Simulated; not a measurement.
Records of electronic-structure calculations.

ZnGa2Se3S, from a guessed structure to a relaxed one. The structure is trigonal, space group R3m (No. 160). Conventional cell: a = 3.822 Å, b = 3.822 Å, c = 37.802 Å, α = 90.00°, β = 90.00°, γ = 120.00°. Se has 4 Ga at 2.38 to 2.67 Å nearest. Nearest to Se lie 3 Ga at 2.55 Å and 1 Zn at 2.63 Å. Nearest to Se lie 3 Zn at 2.36 Å. Nearest to Ga lie 3 S at 2.37 Å and 1 Se at 2.38 Å. Ga has 6 Se at 2.55 to 2.67 Å nearest. Zn has 4 Se at 2.36 to 2.63 Å nearest. Farther neighbours and most contacts between anions are not listed. The calculation used DFT, r2SCAN, plane-wave PAW, files of the set soft_1, scalar-relativistic, no spin, cell and ions relaxed at zero pressure; PAW set soft_1, with cutoff 500 eV, 8×8×8 k-mesh, Fermi-Dirac occupations, smearing width 0.05 eV, PAW set soft 1. The space group, relaxed is R3m. The conventional cell is a = 3.822, b = 3.822, c = 37.802 Å; α = 90.0°, β = 90.0°, γ = 120.0° and the volume per atom is 22.77 Å³ (guess 23.97). It took 1 run, 3.4 min in all on 4 threads of Arm Neoverse V1, shared host (the runs of this entry). ZnGa2Se3S relaxes to R3m with a = 3.822, b = 3.822 and c = 37.802 Å. The guessed volume was 5 % too large.

```xyz
7
Lattice="1.9110 1.1033 12.6006 -1.9110 1.1033 12.6006 0.0000 -2.2066 12.6006" Properties=species:S:1:pos:R:3 pbc="T T T"
Se    0.0000    0.0000   26.6967
Se    0.0000    0.0000   11.3207
Se    0.0000    0.0000   33.0671
Ga    0.0000    0.0000   29.0805
Ga    0.0000    0.0000   37.7920
Zn    0.0000    0.0000    8.6893
S     0.0000    0.0000    4.7443
```

[Logs are printed without paths, hosts, clocks, repeated set-up lines and the standing remarks that a program may print on its own settings, such as how far it seeks lower states.]

[Hosts, paths, dates, database ids (printed as entryN), source tags and the programs' standing remarks are cut or masked in the printed files.]
